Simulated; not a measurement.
# Simulated STM of Nb(100)-p(2x2)-In surface alloy, part 2 of 3

What would an STM show on Nb(100)-p(2x2)-In surface alloy at several biases?

Plane-wave DFT, r2SCAN, built-in PAW (the session's first sound run).

So far, work function, upper face (eV): step 2 (relaxation) 3.77.

**3. Band densities for the images**

This step: plane-wave DFT, r2SCAN, built-in PAW; Tersoff-Hamann images.

In the Tersoff-Hamann model the current follows the density of the states between the Fermi level and the bias, at the tip's place. That density is a faint tail, so the mesh is dense, empty bands are added and converged tightly, and narrow windows give the spectrum.

The input, input.yaml:

```yaml
crystal:
  lattice:
    - [6.6, 0.0, 0.0]
    - [0.0, 6.6, 0.0]
    - [0.0, 0.0, 23.9]
  atoms:
    - { symbol: Nb, position: [0.0, 0.0, 0.3556485356] }
    - { symbol: Nb, position: [0.0, 0.5, 0.3556485356] }
    - { symbol: Nb, position: [0.5, 0.0, 0.3556485356] }
    - { symbol: Nb, position: [0.5, 0.5, 0.3556485356] }
    - { symbol: Nb, position: [0.25, 0.25, 0.4246861925] }
    - { symbol: Nb, position: [0.25, 0.75, 0.4246861925] }
    - { symbol: Nb, position: [0.75, 0.25, 0.4246861925] }
    - { symbol: Nb, position: [0.75, 0.75, 0.4246861925] }
    - { symbol: Nb, position: [0.0, 0.0, 0.4899914062] }
    - { symbol: Nb, position: [0.0, 0.5, 0.4938802713] }
    - { symbol: Nb, position: [0.5, 0.0, 0.4938802713] }
    - { symbol: Nb, position: [0.5, 0.5, 0.4916259708] }
    - { symbol: Nb, position: [0.2500661592, 0.2500661592, 0.56381907] }
    - { symbol: Nb, position: [0.2500661592, 0.7499338408, 0.56381907] }
    - { symbol: Nb, position: [0.7499338408, 0.2500661592, 0.56381907] }
    - { symbol: Nb, position: [0.7499338408, 0.7499338408, 0.56381907] }
    - { symbol: Nb, position: [0.0, 0.0, 0.6171195917] }
    - { symbol: Nb, position: [0.0, 0.5, 0.6260380041] }
    - { symbol: Nb, position: [0.5, 0.0, 0.6260380041] }
    - { symbol: In, position: [0.5, 0.5, 0.6399011226] }
kpoints:
  mp_grid: { grid: [10, 10, 1] }
hamiltonian:
  xc: r2scan
scf:
  occupations: { method: fermi_dirac, width: 0.05 }
  convergence: { dr2_threshold: 1.0e-09 }
  n_extra_bands: 38
efield:
  axis: 3
  dipole_correction: true
  ramp_position: 0.97
  ramp_width: 0.06
output:
  band_densities:
    - { e_range: [-0.05, 0] }
    - { e_range: [-0.4, 0] }
    - { e_range: [-1.2, 0] }
    - { e_range: [0, 0.05] }
    - { e_range: [0, 0.4] }
    - { e_range: [0, 1.2] }
    - { e_range: [-2.0, -1.8] }
    - { e_range: [-1.8, -1.6] }
    - { e_range: [-1.6, -1.4] }
    - { e_range: [-1.4, -1.2] }
    - { e_range: [-1.2, -1.0] }
    - { e_range: [-1.0, -0.8] }
    - { e_range: [-0.8, -0.6] }
    - { e_range: [-0.6, -0.4] }
    - { e_range: [-0.4, -0.2] }
    - { e_range: [-0.2, 0.0] }
    - { e_range: [0.0, 0.2] }
    - { e_range: [0.2, 0.4] }
    - { e_range: [0.4, 0.6] }
    - { e_range: [0.6, 0.8] }
    - { e_range: [0.8, 1.0] }
    - { e_range: [1.0, 1.2] }
    - { e_range: [1.2, 1.4] }
    - { e_range: [1.4, 1.6] }
    - { e_range: [1.6, 1.8] }
    - { e_range: [1.8, 2.0] }
  band_residual_tolerance: 0.0001
  dos: { projected: true, e_range: [-5, 4] }
  write_potential: true
  write_density: true
  volumetric_format: npy
```

Run with:

```bash
dft run input.yaml --threads 4 --pin off --max-ram 12288MiB --backend cpu --events-out ev --progress --plain --runs-dir out
```

Numbers of over 12 decimals in the logs are rounded to 6 here.

Log:

```text
[...]
Crystal: 20 atoms, lattice volume = 1041.084 Å³
Basis set: ecut = 500 eV, 26295 PW (Γ), exchange–correlation on 200×200×720 points (64 copies of the dense FFT grid, shifted against one another)
Bands: 168, of which v1, the nominal top of the filled ones, is band 130 counted from 1 (129 counted from 0)
Symmetry: 8 space group operations
[...]
k-points: 21 of 100
[...]
SCF iter   1: F=—  HF=-92309.175468 eV  |F-HF|=—  |Δ(HF+E_count)|=         —  Δρ=1.14e-2  dr2=2.18e1  dr2_τ=4.28e-1  ethr=1.77e-3  p=0.001 e·Å  D=1.75e-4 V/Å  ΔV_dip=-0.00 eV  dr2_dipole=6.19e0  V_vac-E_F(+/−)=4.01/4.02 eV  ⟨swp⟩=9.2  Hψ=16426  notcnv=0  defer=221
[...]
SCF iter  13: F=-92308.658338 eV  HF=-92308.658338 eV  |F-HF|=1.46e-10  |Δ(HF+E_count)|=   2.28e-9  Δρ=9.05e-8  dr2=1.65e-10  dr2_τ=1.59e-11  ethr=1.00e-12  p=-0.013 e·Å  D=-2.26e-3 V/Å  ΔV_dip=0.05 eV  dr2_dipole=3.08e-11  V_vac-E_F(+/−)=3.76/3.70 eV  ⟨swp⟩=20.9  Hψ=15311  notcnv=0
SCF 1 converged in 13 iterations: F = -92308.658338 eV  dr2 = 1.65e-10
[...]
SCF converged after 13 iterations
Free energy (F): -92308.658338 eV
[...]
Internal energy: -92308.496270 eV  (E = F + TS)
E sigma→0 (E₀):  -92308.577304 eV
Entropy (-TS):   -0.162069 eV (-8.103 meV/atom)
Fermi energy:    3.858165 eV
Dipole field:    D = -0.002267 V/Å  (p = -0.013046 e·Å, saw-weighted, corrected)
Work function:   Φ+ = 3.7565 eV   Φ− = 3.7023 eV
[...]
--- Band table (eV; the first three rows and the last of 21) ---
  k-point 0: bands = [... 126 lower, 3.9343, 4.0298, 4.0298, 4.0993, 4.0993, 4.1935, 4.1935, 4.3844, ... 34 higher]
  k-point 1: bands = [... 126 lower, 3.8946, 3.9784, 4.0033, 4.0856, 4.1157, 4.1735, 4.1742, 4.2709, ... 34 higher]
  k-point 2: bands = [... 126 lower, 3.7889, 3.8258, 3.9596, 3.9903, 4.0578, 4.0647, 4.1737, 4.2507, ... 34 higher]
  k-point 20: bands = [... 126 lower, 2.9954, 3.0354, 3.0735, 3.1128, 3.1128, 3.1506, 3.9123, 4.1771, ... 34 higher]
--- Band densities, each state counted as filled ---
  window                                       electrons  max residual (eV)  cut levels
  e_range: [-0.05, 0]                           0.800000             2.8e-6           0
  e_range: [-0.4, 0]                            8.780000             2.8e-6           0
  e_range: [-1.2, 0]                           31.840000             2.8e-6           0
  e_range: [0, 0.05]                            0.960000             3.7e-6           0
  e_range: [0, 0.4]                             9.720000             3.9e-5           0
  e_range: [0, 1.2]                            25.800000             4.2e-5           0
  e_range: [-2, -1.8]                           5.000000             1.8e-6           0
  e_range: [-1.8, -1.6]                         5.180000             2.1e-6           0
  e_range: [-1.6, -1.4]                         6.160000             1.9e-6           0
  e_range: [-1.4, -1.2]                         5.780000             2.2e-6           0
  e_range: [-1.2, -1]                           5.880000             1.8e-6           0
  e_range: [-1, -0.8]                           5.580000             1.2e-6           0
  e_range: [-0.8, -0.6]                         5.940000             2.2e-6           0
  e_range: [-0.6, -0.4]                         5.660000             2.0e-6           0
  e_range: [-0.4, -0.2]                         5.260000             1.8e-6           0
  e_range: [-0.2, 0]                            3.520000             2.8e-6           0
  e_range: [0, 0.2]                             4.280000             3.9e-5           0
  e_range: [0.2, 0.4]                           5.440000             3.8e-5           0
  e_range: [0.4, 0.6]                           4.040000             4.2e-5           0
  e_range: [0.6, 0.8]                           4.660000             2.6e-5           0
  e_range: [0.8, 1]                             4.020000             3.0e-5           0
  e_range: [1, 1.2]                             3.360000             3.3e-5           0
  e_range: [1.2, 1.4]                           2.100000             3.0e-5           0
  e_range: [1.4, 1.6]                           4.380000             3.5e-5           0
  e_range: [1.6, 1.8]                           4.400000             3.1e-5           0
  e_range: [1.8, 2]                             3.800000             3.3e-5           0
```

Elapsed: 5.3 min, on 4 threads of Arm Neoverse V2, shared host; peak memory 8.5 GiB; 21 min of CPU time.

The column dr2 measures how far the density is from self-consistency, as an energy; F and HF (Harris–Foulkes) agree once it is small.

Numbers from this step:

```yaml
energy_at_zero_smearing: -92308.5773 eV
work_function_upper_face: 3.756 eV
work_function_lower_face: 3.702 eV
dipole_along_the_normal: -0.01305 e·Å
decay_constant_at_minus_0p05_v: 1.043 Å⁻¹
decay_constant_at_minus_0p4_v: 1.038 Å⁻¹
decay_constant_at_minus_1p2_v: 1.081 Å⁻¹
decay_constant_at_plus_0p05_v: 1.107 Å⁻¹
decay_constant_at_plus_0p4_v: 1.008 Å⁻¹
decay_constant_at_plus_1p2_v: 0.9212 Å⁻¹
step_between_the_vacuum_levels: 0.05420 eV
```

Tip height over the top atom over a1 and a2. Constant current at the density 4.942e-04 e/Å^3, sample bias +0.4 V.

Values in Å, 12 rows by 16 columns, each cell a mean:
```
2.53 2.52 2.50 2.46 2.41 2.34 2.27 2.19 2.17 2.22 2.29 2.37 2.43 2.47 2.51 2.53
2.50 2.49 2.46 2.41 2.37 2.33 2.31 2.29 2.28 2.29 2.31 2.35 2.39 2.43 2.47 2.50
2.45 2.43 2.40 2.37 2.36 2.39 2.44 2.48 2.49 2.47 2.42 2.38 2.36 2.37 2.41 2.44
2.36 2.35 2.34 2.36 2.43 2.54 2.63 2.70 2.72 2.68 2.60 2.49 2.40 2.34 2.34 2.36
2.25 2.26 2.29 2.38 2.52 2.68 2.79 2.86 2.88 2.84 2.75 2.62 2.47 2.34 2.27 2.25
2.15 2.18 2.27 2.41 2.58 2.74 2.86 2.93 2.95 2.91 2.82 2.69 2.52 2.35 2.23 2.17
2.19 2.21 2.28 2.40 2.56 2.72 2.83 2.91 2.92 2.89 2.80 2.66 2.50 2.35 2.24 2.20
2.31 2.31 2.31 2.37 2.48 2.61 2.72 2.79 2.81 2.77 2.69 2.56 2.43 2.34 2.31 2.31
2.41 2.39 2.37 2.36 2.39 2.46 2.54 2.60 2.61 2.58 2.52 2.43 2.37 2.35 2.38 2.40
2.48 2.46 2.43 2.39 2.36 2.35 2.36 2.38 2.38 2.37 2.36 2.35 2.37 2.40 2.44 2.47
2.52 2.51 2.48 2.44 2.39 2.33 2.28 2.23 2.21 2.25 2.30 2.35 2.41 2.45 2.49 2.51
2.54 2.53 2.51 2.47 2.42 2.35 2.27 2.18 2.15 2.21 2.30 2.38 2.44 2.48 2.52 2.54
```
Columns: a1 from 0 to 0.96; rows upwards: a2 from 0 to 0.96.

Tip height over the top atom over a1 and a2. Constant current at the density 3.719e-05 e/Å^3, sample bias -0.05 V.

Values in Å, 12 rows by 16 columns, each cell a mean:
```
2.38 2.38 2.39 2.41 2.41 2.38 2.31 2.19 2.14 2.24 2.34 2.40 2.41 2.40 2.39 2.38
2.40 2.39 2.39 2.38 2.38 2.36 2.33 2.26 2.24 2.29 2.34 2.37 2.38 2.38 2.39 2.40
2.42 2.41 2.38 2.37 2.39 2.42 2.46 2.48 2.49 2.48 2.45 2.41 2.38 2.37 2.39 2.41
2.40 2.39 2.37 2.39 2.46 2.57 2.66 2.73 2.74 2.71 2.63 2.53 2.43 2.37 2.37 2.39
2.30 2.29 2.30 2.39 2.55 2.70 2.82 2.89 2.91 2.87 2.79 2.65 2.49 2.35 2.29 2.29
2.15 2.16 2.22 2.39 2.59 2.77 2.89 2.97 2.98 2.94 2.86 2.71 2.52 2.32 2.19 2.15
2.21 2.21 2.26 2.39 2.58 2.75 2.87 2.94 2.96 2.92 2.83 2.69 2.51 2.34 2.23 2.21
2.36 2.35 2.34 2.39 2.51 2.65 2.75 2.83 2.84 2.80 2.72 2.60 2.46 2.37 2.34 2.35
2.41 2.40 2.38 2.38 2.42 2.49 2.56 2.62 2.63 2.60 2.54 2.46 2.40 2.37 2.39 2.41
2.41 2.40 2.39 2.37 2.38 2.38 2.38 2.36 2.36 2.37 2.38 2.38 2.37 2.38 2.39 2.41
2.39 2.39 2.39 2.39 2.39 2.37 2.31 2.21 2.17 2.25 2.33 2.38 2.39 2.39 2.39 2.39
2.38 2.38 2.40 2.41 2.42 2.39 2.32 2.18 2.13 2.24 2.35 2.41 2.42 2.41 2.39 2.38
```
Columns: a1 from 0 to 0.96; rows upwards: a2 from 0 to 0.96.

Tip height over the top atom over a1 and a2. Constant current at the density 5.940e-04 e/Å^3, sample bias -0.4 V.

Values in Å, 12 rows by 16 columns, each cell a mean:
```
2.49 2.47 2.44 2.40 2.38 2.38 2.41 2.43 2.44 2.42 2.40 2.38 2.39 2.42 2.45 2.48
2.44 2.43 2.40 2.38 2.36 2.38 2.41 2.44 2.45 2.43 2.40 2.37 2.37 2.38 2.42 2.44
2.40 2.39 2.37 2.36 2.38 2.43 2.48 2.52 2.53 2.50 2.46 2.41 2.37 2.36 2.38 2.39
2.39 2.38 2.37 2.39 2.45 2.53 2.60 2.66 2.67 2.64 2.58 2.50 2.42 2.38 2.37 2.38
2.41 2.41 2.41 2.45 2.53 2.64 2.72 2.78 2.80 2.76 2.70 2.60 2.50 2.43 2.41 2.41
2.44 2.44 2.44 2.48 2.58 2.69 2.78 2.84 2.85 2.82 2.75 2.65 2.54 2.46 2.43 2.44
2.43 2.43 2.43 2.47 2.56 2.67 2.76 2.82 2.84 2.80 2.73 2.63 2.52 2.45 2.43 2.43
2.40 2.39 2.39 2.42 2.49 2.59 2.67 2.73 2.74 2.71 2.65 2.55 2.46 2.41 2.39 2.39
2.39 2.38 2.37 2.37 2.41 2.48 2.54 2.59 2.60 2.57 2.52 2.45 2.39 2.37 2.37 2.38
2.42 2.41 2.38 2.37 2.37 2.39 2.43 2.47 2.48 2.46 2.42 2.38 2.36 2.37 2.39 2.41
2.47 2.45 2.42 2.39 2.37 2.38 2.40 2.43 2.44 2.42 2.39 2.37 2.38 2.40 2.44 2.46
2.50 2.48 2.45 2.41 2.39 2.39 2.41 2.44 2.44 2.43 2.40 2.38 2.39 2.42 2.46 2.49
```
Columns: a1 from 0 to 0.96; rows upwards: a2 from 0 to 0.96.

Tip height over the top atom over a1 and a2. Constant current at the density 1.316e-03 e/Å^3, sample bias -1.2 V.

Values in Å, 12 rows by 16 columns, each cell a mean:
```
2.39 2.38 2.36 2.35 2.34 2.37 2.41 2.44 2.45 2.43 2.39 2.36 2.34 2.35 2.37 2.39
2.37 2.36 2.35 2.34 2.36 2.39 2.43 2.47 2.48 2.46 2.42 2.37 2.35 2.34 2.35 2.36
2.34 2.34 2.35 2.36 2.40 2.45 2.51 2.55 2.56 2.54 2.49 2.43 2.38 2.35 2.34 2.34
2.36 2.36 2.38 2.41 2.48 2.56 2.63 2.68 2.69 2.66 2.61 2.53 2.45 2.40 2.37 2.36
2.41 2.41 2.43 2.48 2.56 2.66 2.74 2.79 2.80 2.77 2.71 2.62 2.53 2.46 2.42 2.41
2.44 2.45 2.47 2.52 2.61 2.71 2.79 2.85 2.86 2.83 2.76 2.67 2.57 2.50 2.46 2.45
2.43 2.44 2.46 2.51 2.59 2.69 2.77 2.83 2.84 2.81 2.75 2.65 2.56 2.48 2.45 2.44
2.39 2.39 2.41 2.45 2.52 2.61 2.69 2.74 2.75 2.73 2.67 2.58 2.49 2.43 2.40 2.39
2.35 2.35 2.36 2.38 2.44 2.51 2.57 2.62 2.63 2.60 2.55 2.48 2.41 2.37 2.35 2.35
2.35 2.35 2.34 2.35 2.37 2.42 2.46 2.50 2.51 2.49 2.45 2.40 2.36 2.34 2.34 2.35
2.38 2.37 2.36 2.34 2.35 2.38 2.42 2.45 2.46 2.44 2.40 2.36 2.34 2.35 2.36 2.38
2.40 2.39 2.37 2.35 2.34 2.37 2.40 2.44 2.45 2.43 2.39 2.36 2.34 2.35 2.38 2.40
```
Columns: a1 from 0 to 0.96; rows upwards: a2 from 0 to 0.96.

Density over a1 and a2. Constant height 4 Å over the top atom, sample bias -1.2 V.

Ten even steps from '0' (4.54 × 1e-5 e/Å³) to '9' (9.44 × 1e-5 e/Å³):
```
0000000000000000000000000
0000000000000000000000000
0000000000111111000000000
0000000011111111110000000
0000000112222222211000000
0000001122333333221100000
0000011233445544332110000
0000112344566665443211000
0000122345677776543221000
0001123456788887654321100
0001123467899998764321100
0001123567899998765321100
0001123567899998765321100
0001123467899998764321100
0001123456788887654321100
0000122345677776543221000
0000112344566665443211000
0000011233445544332110000
0000001122333333221100000
0000000112222222211000000
0000000011111111110000000
0000000000111111000000000
0000000000000000000000000
0000000000000000000000000
0000000000000000000000000
```
Columns: a1 from 0 to 0.96; rows upwards: a2 from 0 to 0.96.

The local density of states 4 A over the top atom by energy, zero at the Fermi level; values in e/(Å³ eV):

```
energy (eV)  mean over the cell  over In (atom 20)  over Nb (atom 17)
      -1.90              5.5e-6             6.3e-6             4.5e-6
      -1.70              5.4e-6             1.0e-5             4.3e-6
      -1.50              5.9e-6             1.4e-5             1.7e-6
      -1.30              1.3e-5             2.0e-5             9.9e-6
      -1.10              1.5e-5             2.6e-5             1.1e-5
      -0.90              2.6e-5             4.7e-5             1.7e-5
      -0.70              3.4e-5             6.9e-5             2.0e-5
      -0.50              5.9e-5             1.0e-4             4.6e-5
      -0.30              1.1e-4             1.7e-4             1.0e-4
      -0.10              3.4e-5             5.8e-5             3.1e-5
      -0.03              3.5e-5             7.5e-5             2.7e-5
       0.03              4.1e-5             1.3e-4             3.4e-5
       0.10              4.9e-5             1.1e-4             4.6e-5
       0.30              8.3e-5             1.3e-4             1.0e-4
       0.50              9.1e-5             1.3e-4             1.2e-4
       0.70              1.9e-4             2.8e-4             1.3e-4
       0.90              1.6e-4             1.7e-4             1.2e-4
       1.10              2.2e-4             6.4e-5             2.6e-4
       1.30              2.1e-4             3.7e-5             3.0e-4
       1.50              6.8e-4             1.5e-4            0.00101
       1.70              2.1e-4             1.5e-4             2.1e-4
       1.90              2.9e-4             4.6e-4             2.8e-4
```

States from -1.2 to 0 eV. Table of planar mean of the window's density by height over the top atom:

```csv
height over the top atom (Å),planar mean of the window's density (e/Å³)
1.50,0.00859
1.75,0.00553
2.00,0.00349
2.25,0.00216
2.50,0.00132
2.75,7.9e-4
3.00,4.7e-4
3.25,2.8e-4
3.50,1.6e-4
3.75,9.6e-5
4.00,5.6e-5
4.25,3.2e-5
4.50,1.9e-5
4.75,1.1e-5
5.00,6.3e-6
5.25,3.6e-6
5.50,2.1e-6
5.75,1.2e-6
6.00,7.0e-7
6.25,4.0e-7
6.50,2.3e-7
6.75,1.4e-7
7.00,7.9e-8
```

Projected DOS per atom over height of the atomic layer and energy from the Fermi level. Layers: Nb4 Nb4 Nb4 Nb4 Nb3 In from below.

Ten even steps from '_' (0.03 states/eV) to '@' (2.53 states/eV), each cell a mean:
```
::++++**==..
----======..
##==----++..
**::--::==::
==..::::**..
++..::..**__
@@::::..++..
@@--::::==::
++::::--==::
**====++##==
**==++++##--
**++++++**::
++******++::
==++--==--..
==++==++++::
======----..
==++++++==..
::==++--::..
..::::::....
____________
____________
____________
```
Columns: height of the atomic layer (Å) from 8.5 to 15.3 (not evenly spaced); rows upwards: energy from the Fermi level (eV) from -4.97 to 3.01.

Band density in the ca plane at fractional y = 0.500, with atoms of Nb and In within 0.2 Å of it.

Ten steps, logarithmic in the rise over the least value, from '0' (0.00 × 1e-2 Å⁻³) to '9' (1.36 × 1e-2 Å⁻³), each cell a mean:
```
67999997544567654346888863210000000000000000
56787876444556653345666642110000000000000000
55665554444444444445555421110000000000000000
45444433344554444445554322110000000000000000
44444333344555555555443322211000000000000000
45444444444555555554433333321100000000000000
55666665434566655544322344432100000000000000
56788875434677764433223345432100000000000000
67888986434677754332124435432100000000000000
67888886434677764333224435432100000000000000
56777775434577655443223344432100000000000000
55555554444555555544333344321100000000000000
44444443344555555555443333221000000000000000
44444333344555555555543222111000000000000000
45554444344444444445554321110000000000000000
56776765444555543345555532110000000000000000
67888986544567654345777753110000000000000000
67999997544567654346899874210000000000000000
```
Columns run along c (16.0 Å, from fractional 0.30 to 0.97 of the cell), rows up along a (6.6 Å). Atoms in or near the plane, at fractional coordinates: Nb at (0.36, 0.00), Nb at (0.36, 0.50), Nb at (0.49, 0.00), Nb at (0.49, 0.50), Nb at (0.63, 0.00), In at (0.64, 0.50).

Band density in the ca plane at fractional y = 0.500, with atoms of Nb and In within 0.2 Å of it.

Values in units of 1e-2 Å⁻³, 10 rows by 16 columns, each cell a mean:
```
3.6 7.5 5.6 1.7 4.0 3.3 2.2 5.8 6.6 1.1 0.1 0.0 0.0 0.0 0.0 0.0
1.2 1.9 1.9 1.7 1.7 1.6 1.6 2.5 1.6 0.5 0.1 0.0 0.0 0.0 0.0 0.0
0.8 1.0 0.9 1.2 1.4 1.4 1.4 1.3 0.8 0.5 0.1 0.0 0.0 0.0 0.0 0.0
1.5 2.9 2.2 1.4 2.1 2.1 1.4 0.8 0.8 1.0 0.2 0.0 0.0 0.0 0.0 0.0
3.7 7.6 5.5 1.4 4.4 3.3 1.3 0.7 1.1 1.3 0.3 0.0 0.0 0.0 0.0 0.0
3.1 6.6 4.6 1.5 4.1 3.3 1.3 0.7 0.9 1.2 0.3 0.0 0.0 0.0 0.0 0.0
1.1 1.8 1.5 1.3 1.6 1.6 1.4 1.0 0.8 0.8 0.2 0.0 0.0 0.0 0.0 0.0
0.8 1.0 1.0 1.3 1.4 1.3 1.4 1.6 0.8 0.5 0.1 0.0 0.0 0.0 0.0 0.0
1.7 3.2 2.7 1.8 2.3 2.0 1.8 3.3 2.7 0.7 0.1 0.0 0.0 0.0 0.0 0.0
4.3 8.6 6.6 1.6 4.1 3.2 2.3 6.7 7.5 1.3 0.1 0.0 0.0 0.0 0.0 0.0
```
Columns run along c (16.0 Å, from fractional 0.30 to 0.97 of the cell), rows up along a (6.6 Å). Atoms in or near the plane, at fractional coordinates: Nb at (0.36, 0.00), Nb at (0.36, 0.50), Nb at (0.49, 0.00), Nb at (0.49, 0.50), Nb at (0.63, 0.00), In at (0.64, 0.50).

Band density in the ca plane at fractional y = 0.500, with atoms of Nb and In within 0.2 Å of it.

Ten steps, logarithmic in the rise over the least value, from '0' (0.00 Å⁻³) to '9' (0.34 Å⁻³), each cell a mean:
```
57899987655788875678999985421000000000000000
46788876666787876678889975321000000000000000
45667666666666666677776654321000000000000000
34555555556665555667765544321000000000000000
34455555556655555666655444321100000000000000
44556655556665566666555554322100000000000000
45677776666777776655544455432100000000000000
56899887666888876555435545532100000000000000
57999997655799865554346645542100000000000000
57899987656799875555345545542100000000000000
46788876666788876655434455432100000000000000
45566666566666666665554554432100000000000000
34555555556665556666655544321100000000000000
34555555556665555666665444321000000000000000
44566665566665566667766554321000000000000000
45778776666777766677888865321000000000000000
56899987655788876678999985321000000000000000
57999987654688865678999986421000000000000000
```
Columns run along c (16.0 Å, from fractional 0.30 to 0.97 of the cell), rows up along a (6.6 Å). Atoms in or near the plane, at fractional coordinates: Nb at (0.36, 0.00), Nb at (0.36, 0.50), Nb at (0.49, 0.00), Nb at (0.49, 0.50), Nb at (0.63, 0.00), In at (0.64, 0.50).

By hand: a state at energy E under a flat barrier decays with κ = 0.512 √(barrier in eV) Å⁻¹. For the window at +0.05 V the mean barrier is 3.76 − (+0.03) = 3.73 eV, so κ = 0.99 Å⁻¹ for states at the zone centre; the fit gives 1.11 Å⁻¹. It is larger, as for states with momentum along the surface, which decay faster.

Over the biases and setpoints the corrugation runs from 0.087 to 1.4 Å.

(Continued in part 3 of 3.)

[Logs are printed without paths, hosts, clocks, repeated set-up lines and the standing remarks that a program may print on its own settings, such as how far it seeks lower states.]

[Hosts, paths, dates, database ids (printed as entryN), source tags and the programs' standing remarks are cut or masked in the printed files.]
